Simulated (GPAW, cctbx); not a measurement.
## By hand: from a DFT structure factor to an extinction distance in ScCd

ScCd, Pm-3m (no. 221), a = 3.5366 Å, b = 3.5366 Å, c = 3.5366 Å, α = 90.00°, β = 90.00°, γ = 90.00°.

| atom | mult. | x | y | z |
| --- | --- | --- | --- | --- |
| Cd1 | 1 | 1/2 | 1/2 | 1/2 |
| Sc1 | 1 | 0 | 0 | 0 |

The structure was built from the caesium chloride structure type, with a starting volume within about 10 % of a database entry's, and then relaxed; it need not be the stable form.

A DFT run (GPAW, PBE, 450 eV, 7×7×7 k-points, Fermi–Dirac width 0.1 eV) gives the static X-ray structure factor of 010 as 25.473 e for the conventional cell; superposed free atoms give 25.527 e. **Problem.** Find the Fourier component V of the crystal potential and the two-beam extinction distance at 200 kV in both cases.

## Step 1: Geometry

The cell volume is Ω = 44.23 Å³ and d(010) = 3.5366 Å, so g = 1/d = 0.2828 Å⁻¹.

## Step 2: The nuclei

Electrons feel nuclei as well as electrons, so the nuclear charges are summed with the same phases.

Phase sums Σ exp(2πi h·x), turned so that the total is real and positive: Cd +1.000, Sc -1.000. Then F_Z = 48 × (+1.000) + 21 × (-1.000) = 27.00 e. The electron term has the same sign for this reflection.

## Step 3: Mott–Bethe

Poisson's equation, term by term, gives V = (e/4πε₀)(F_Z − F)/(πΩg²), with e/4πε₀ = 14.3996 V Å.

The prefactor is 14.3996 × 3.5366²/(π × 44.23) = 1.29607 V per electron. Free atoms: (27.00 − 25.527) × 1.29607 = 1.909 V. Crystal: (27.00 − 25.473) × 1.29607 = 1.979 V. F changes by -0.21 % and V by +3.7 %: the same 0.05 e is measured against F_Z − F = 1.5 e in place of F = 25.5 e.

## Step 4: Extinction distance

In the two-beam case ξ = 1/(λU) with U = 2γm₀eV/h², that is ξ = 150.41 V Å²/(γλV).

At 200 kV, λ = 0.02508 Å and γ = 1.3914. Free atoms: ξ = 2258 Å. Crystal: ξ = 2178 Å. The thickness fringes go as sin²(πt/ξ), so the two patterns slip by a quarter of a period when t|1/ξ₁ − 1/ξ₀| = 1/4, at t ≈ 1540 nm, thicker than usual samples. Thermal motion, absorption and many-beam coupling, left out here, change a real pattern.

## Step 5: Answer

V(010) is 1.98 V against 1.91 V, and ξ is 2178 against 2258 Å. Limits: static atoms, two beams.

What the underlying runs cost (ScCd), on shared hosts:

| program | run | level | atoms | k-mesh | cutoff | hardware | wall time |
| --- | --- | --- | --- | --- | --- | --- | --- |
| GPAW | relaxation | PBE | 2 | 5×5×5 | 570 eV | 4 MPI ranks of Arm Neoverse N1 | 13 s |
| GPAW | SCF and density | PBE | 2 | 7×7×7 | 450 eV | 4 MPI ranks of Arm Neoverse N1 | 9 s |
| cctbx | structure factors | – | – | – | – | 1 thread of Arm Neoverse N1 | 0.36 s |

Each time is that of one step. Some steps read the files of earlier runs, which need not all be listed here.
